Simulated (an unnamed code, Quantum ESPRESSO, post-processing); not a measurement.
Computed results, one entry a study.

```
! title: Pt(111) with one reversed stacking step (an intrinsic fault): ballistic transmission
! method: plane-wave DFT, PBE, GBRV ultrasoft pseudopotentials (and 3 further levels or steps)
! program: Quantum ESPRESSO 7.5, the unnamed code and post-processing
! settings of one run: cutoff 40 Ry, smearing, Marzari-Vanderbilt smearing, smearing width 0.01 Ry, SCF threshold 1.00e-7 Ry, gbrv-pbe-1.5 potentials, 10×10×1 k-mesh, mpi ranks 4, pools 4, omp threads 1
! notes: The program’s warnings: large negative density. The mean rests on 10 distinct points, the heaviest weighing 0.19, and the mesh was not tested, so even the second digit is unsure. The geometry is as built, not relaxed, and the leads are short. Spin-orbit coupling is left out; depending on the atoms that carry the levels of interest, it can split and shift them by tenths of an eV to an eV or more.
! conductance from T at the Fermi level, a cell (G₀ = 2e²/h): 1.37 G₀
! conductance per area: 1556 S/μm²
! lead channels per spin: 2.14
! the same conductance by the unnamed code: 1.37 G₀
CELL_PARAMETERS angstrom
2.80721 0.00000 0.00000
1.40361 2.43112 0.00000
0.00000 0.00000 45.84161
ATOMIC_POSITIONS crystal
Pt 0.00000 0.00000 0.00000
Pt 0.33333 0.33333 0.05000
Pt 0.66667 0.66667 0.10000
Pt 0.00000 0.00000 0.15000
Pt 0.33333 0.33333 0.20000
Pt 0.66667 0.66667 0.25000
Pt 0.00000 0.00000 0.30000
Pt 0.33333 0.33333 0.35000
Pt 0.66667 0.66667 0.40000
Pt 0.33333 0.33333 0.45000
Pt 0.66667 0.66667 0.50000
Pt 0.00000 0.00000 0.55000
Pt 0.33333 0.33333 0.60000
Pt 0.66667 0.66667 0.65000
Pt 0.00000 0.00000 0.70000
Pt 0.33333 0.33333 0.75000
Pt 0.66667 0.66667 0.80000
Pt 0.00000 0.00000 0.85000
Pt 0.33333 0.33333 0.90000
Pt 0.66667 0.66667 0.95000
```

Wall times in the study that this comes from, which may hold more runs than are used here (PBE, Pt, 20 atoms), on shared hosts:

| program | run | k-mesh | cutoff | hardware | wall time |
| --- | --- | --- | --- | --- | --- |
| unnamed code | SCF and transmission | 10×10×1 | 420 eV | 4 threads of Arm Neoverse V2 | 18 s |

Each time is that of one step. Some steps read the files of earlier runs, which need not all be listed here.

[Logs are printed without paths, hosts, clocks, repeated set-up lines and the standing remarks that a program may print on its own settings, such as how far it seeks lower states.]

[Hosts, paths, dates, database ids (printed as entryN), source tags and the programs' standing remarks are cut or masked in the printed files.]

[Maps of the electrostatic potential energy from the unnamed code leave out the sawtooth potential of an applied field or a dipole correction, so their vacuum need not be flat; planar profiles and work functions include it.]
